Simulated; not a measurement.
# A thicker film of BaF2 (110) from two thinner ones

In a field along its normal an insulating film takes a dipole p. Written as a length, p/(ε₀AE), it should grow by 1 − 1/ε for each ångström added.

**Method.** Plane waves with PAW datasets (the program's set soft_2), PBE; fluorite films relaxed at a bulk in-plane lattice constant near the measured one, then held in weak fields of both signs with a dipole correction (A is the cell's area, E the outer field).

```tsv
run	distance between the outer atoms (Å)	p/(ε₀AE) (Å)
4 units	6.547	5.294
6 units	10.980	7.854
9 units	17.651	?
```

**Question.** What value belongs in the row marked “?”, and how far can the other rows tell?

Two rows fix a line: slope = (7.854 − 5.294) / (10.980 − 6.547) = 0.5775, intercept 1.5131. That slope means ε = 1/(1 − 0.5775) = 2.37. At 17.651 it gives 0.5775 × 17.651 + 1.5131 = 11.707 Å, beyond the rows fitted. Rounding of the rows alone allows about ±0.003 Å there; two rows can't show whether the line holds.

The run itself gives 11.685 Å: a miss of −0.022 Å, or 0.2 % of the value. The length is met to within 1 %, though ε is more sensitive than the length: the two thickest films give ε = 2.35.

Caveats: This is the electronic response alone. A unit is one step of the cut along the normal (a plane, a pair of planes or a cell), and the layers relax along it, away from their bulk spacing where the functional's lattice constant differs from the one held.

Wall times in the study that this comes from, which may hold more runs than are used here (BaF2), all on 8 threads of Arm Neoverse N1, shared host:

| run | level | atoms | k-mesh | cutoff | runs | wall time |
| --- | --- | --- | --- | --- | --- | --- |
| relaxation of atoms | PBE | 12 | 6×4×1 | 420 eV | 3 | 34 to 81 s each |
| SCF | PBE | 12 | 6×4×1 | 420 eV | 2 | 17 s each |
| relaxation of atoms | PBE | 18 | 6×4×1 | 420 eV | 1 | 2.7 min |
| SCF | PBE | 18 | 6×4×1 | 420 eV | 2 | 35 s each |
| relaxation of atoms and DOS | PBE | 27 | 6×4×1 | 420 eV | 1 | 7.3 min |
| SCF | PBE | 27 | 6×4×1 | 420 eV | 2 | 77 s each |
| relaxation of atoms | PBE | 27 | 6×4×1 | 420 eV | 2 | 3 min each |
| SCF and bands | PBE | 3 | 8×8×8 | 420 eV | 1 | 1.4 s |
| align-bands (post-processing) | PBE | 27 | – | – | 2 | 0.1 to 0.13 s each |
| SCF | HSE06 | 3 | 6×6×6 | 420 eV | 1 | 8.5 s |

[Logs are printed without paths, hosts, clocks, repeated set-up lines and the standing remarks that a program may print on its own settings, such as how far it seeks lower states.]
